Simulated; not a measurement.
# 1T-NiI2 monolayer in a perpendicular field, part 3 of 3

Aim: how the 1T-NiI2 monolayer screens a field along its normal, and what the field does to its bands. A positive field points along +c.

Plane-wave DFT, PBE-D3(BJ), built-in PAW.

So far, gap along the path (eV): step 3 (atoms held, field 0) 0.287.

## Step 4: Atoms held, field 0.1 V/Å

input.yaml

```yaml
crystal:
  lattice:
    - [3.9052575992, 0.0, 0.0]
    - [-1.9526287996, 3.3820522892, 0.0]
    - [0.0, 0.0, 21.0332134326]
  atoms:
    - { symbol: I, position: [0.6666666667, 0.3333333333, 0.4278946738], spin: 0.22 }
    - { symbol: Ni, position: [0.0, 0.0, 0.5], spin: 1.26 }
    - { symbol: I, position: [0.3333333333, 0.6666666667, 0.5721053262], spin: 0.22 }
magnetization:
  spin_polarized: true
kpoints:
  mp_grid: { grid: [12, 12, 1] }
  band_path:
    path: [[0, 0, 0], [0.5, 0, 0], [0.33333333, 0.33333333, 0], [0, 0, 0]]
    npoints: 16
hamiltonian:
  xc: pbe
  dispersion: d3bj
scf:
  occupations: { method: fermi_dirac, width: 0.02585 }
  convergence: { dr2_threshold: 1.0e-10 }
efield:
  axis: 3
  dipole_correction: true
  ramp_position: 0.97
  ramp_width: 0.06
  amplitude: 0.1
output:
  write_potential: true
  write_density: true
  volumetric_format: npy
```

The run is started by

```console
$ dft run input.yaml --threads 2 --pin off --max-ram 3072MiB --backend cpu --events-out ev --progress --plain --runs-dir out
```

Numbers of over 12 decimals in the logs are rounded to 6 here.

Output:

```text
[...]
Crystal: 3 atoms, lattice volume = 277.802 Å³
Basis set: ecut = 420 eV, 5519 PW (Γ)
Bands: 33, of which v1, the nominal top of the filled ones, is band 26 counted from 1 (25 counted from 0)
Symmetry: 6 space group operations
k-points: 19 of 144 (time reversal used)
[...]
Starting moments: Σ|m| = 1.7 μB on 3 of 3 sites
[...]
k-point 1 ↑: bands = [... 22 lower, -2.6379, -2.0590, -1.8709, -1.1922, -0.9397, 3.0005, 3.7595, 3.9187, ... 3 higher]
  k-point 2 ↑: bands = [... 22 lower, -2.4904, -2.3828, -2.0577, -1.7629, -1.0280, 3.4232, 3.6994, 4.0743, ... 3 higher]
  k-point 18 ↓: bands = [... 22 lower, -2.2705, -1.9919, -1.9905, -0.4305, -0.4302, 3.1297, 5.3240, 5.3596, ... 3 higher]
[key lines of the parts left out:]
SCF converged after 17 iterations
Magnetization: 1.9997 μB (26.9999 up, 25.0001 down)
Free energy (F): -20866.699476 eV
Fermi energy:    -0.765079 eV
Dipole field:    D = 0.025554 V/Å  (p = 0.039231 e·Å, saw-weighted, corrected)
```

Wall time 42 s (2 threads of Intel Xeon Platinum 8259CL at 2.50GHz (Skylake/Cascade Lake), shared host); peak memory 0.78 GiB.

The dipole is 0.0392 e·Å, and the gap 0.287 eV.

## Step 5: Atoms held, field -0.1 V/Å

input.yaml, as its differences from that of step 4:

```diff
@@ -27,3 +27,3 @@
   ramp_width: 0.06
-  amplitude: 0.1
+  amplitude: -0.1
 output:
```

Output:

```text
[...]
Crystal: 3 atoms, lattice volume = 277.802 Å³
Basis set: ecut = 420 eV, 5519 PW (Γ)
Bands: 33, of which v1, the nominal top of the filled ones, is band 26 counted from 1 (25 counted from 0)
Symmetry: 6 space group operations
k-points: 19 of 144 (time reversal used)
[...]
Starting moments: Σ|m| = 1.7 μB on 3 of 3 sites
[...]
k-point 1 ↑: bands = [... 22 lower, -2.6379, -2.0590, -1.8709, -1.1922, -0.9397, 3.0005, 3.7595, 3.9187, ... 3 higher]
  k-point 2 ↑: bands = [... 22 lower, -2.4904, -2.3828, -2.0577, -1.7629, -1.0280, 3.4232, 3.6994, 4.0743, ... 3 higher]
  k-point 18 ↓: bands = [... 22 lower, -2.2705, -1.9919, -1.9905, -0.4305, -0.4302, 3.1297, 5.3240, 5.3596, ... 3 higher]
[key lines of the parts left out:]
SCF converged after 17 iterations
Magnetization: 1.9997 μB (26.9999 up, 25.0001 down)
Free energy (F): -20866.699476 eV
Fermi energy:    -0.765080 eV
Dipole field:    D = -0.025554 V/Å  (p = -0.039231 e·Å, saw-weighted, corrected)
```

It took 42 s on 2 threads; peak memory 0.79 GiB; 82 s of CPU time.

The dipole is -0.0392 e·Å, and the gap 0.287 eV.

## Step 6: Response, atoms held

This step: plane-wave DFT, PBE-D3(BJ), built-in PAW; response to a field along the normal, atoms held.

The dipoles give the slope, and the difference of two potentials shows where the field is screened.

This step gave:

* equivalent conductor thickness p/(ε₀AE): 5.375 Å
* distance between the outer atoms: 3.033 Å

Table of dipole of the cell by applied field:

```
applied field (V/Å)  dipole of the cell (e·Å)
            -0.1000                   -0.0392
             0.0000                         0
             0.1000                    0.0392
```

The total moment stays at 2.00 μB for applied field from -0.1 to 0.1 V/Å.

Local field over the applied field, running mean. From the potentials at -0.1 and 0.1 V/Å; running mean over 2.5 Å. Local field over applied field against z:

```
z (Å)  local field over applied field
 4.09                           0.999
 4.53                           0.998
 4.97                           0.994
 5.40                           0.985
 5.84                           0.965
 6.28                           0.920
 6.72                           0.836
 7.16                           0.712
 7.60                           0.565
 8.03                           0.409
 8.47                           0.263
 8.91                           0.152
 9.35                          0.0947
 9.79                          0.0721
10.22                          0.0595
10.81                          0.0595
11.25                          0.0721
11.69                          0.0947
12.12                           0.152
12.56                           0.263
13.00                           0.409
13.44                           0.565
13.88                           0.712
14.31                           0.836
14.75                           0.920
15.19                           0.965
15.63                           0.985
16.07                           0.994
16.51                           0.998
16.94                           0.999
```

Electrons, planar mean, per unit field. Induced electron density against z:

z (Å), induced electron density (e/Å³ per V/Å) and a bar from the least value:
```
      4.5    0.00001 ###############
      5.0    0.00003 ###############
      5.5    0.00008 ###############
      6.0    0.00023 ################
      6.5    0.00062 ##################
      7.0    0.00147 ######################
      7.5    0.00285 ############################
      8.0    0.00316 ##############################
      8.5    0.00137 #####################
      9.0    0.00102 ####################
      9.5    0.00001 ###############
     10.0   -0.00104 ##########
     10.5   -0.00003 ###############
     11.0    0.00105 ####################
     11.5    0.00005 ###############
     12.0   -0.00092 ##########
     12.5   -0.00135 ########
     13.0   -0.00310 
     13.5   -0.00293 #
     14.0   -0.00155 #######
     14.5   -0.00065 ############
     15.0   -0.00025 ##############
     15.5   -0.00009 ##############
     16.0   -0.00003 ###############
     16.5   -0.00001 ###############
```

By hand: between -0.1 and 0.1 V/Å the dipole changes by 0.07846 e·Å, a slope of 0.3923 e·Å²/V. A perfect conductor of thickness t has p = ε₀AEt, so t = 180.95 × 0.3923 / 13.208 = 5.37 Å (e/ε₀ = 180.95 V·Å, A in Å²).

The induced dipole is that of a conductor 5.37 Å thick.

## Step 7: Results

- gap without field: 0.287 eV
- ionisation energy, upper face: 5.11 eV
- electron affinity, upper face: 4.82 eV
- equivalent conductor thickness, atoms held: 5.37 Å

The induced dipole equals that of a perfect conductor 5.37 Å thick, while the outer atoms lie 3.03 Å apart; an out-of-plane ε follows only once a thickness t is chosen, by 1 − 1/ε = 5.37 Å / t. The gap stays within 0.01 eV of 0.29 eV over the fields run, up to 0.1 V/Å in size. Semilocal functionals give gaps that are too small, and excitons are not included. The magnetic order is the one reached from the typed start; other orders were not compared. Spin-orbit coupling is left out, which matters for the bands of elements this heavy.

[Logs are printed without paths, hosts, clocks, repeated set-up lines and the standing remarks that a program may print on its own settings, such as how far it seeks lower states.]

[Hosts, paths, dates, database ids (printed as entryN), source tags and the programs' standing remarks are cut or masked in the printed files.]

[Maps of the electrostatic potential energy from the program leave out the sawtooth potential of an applied field or a dipole correction, so their vacuum need not be flat; planar profiles and work functions include it.]
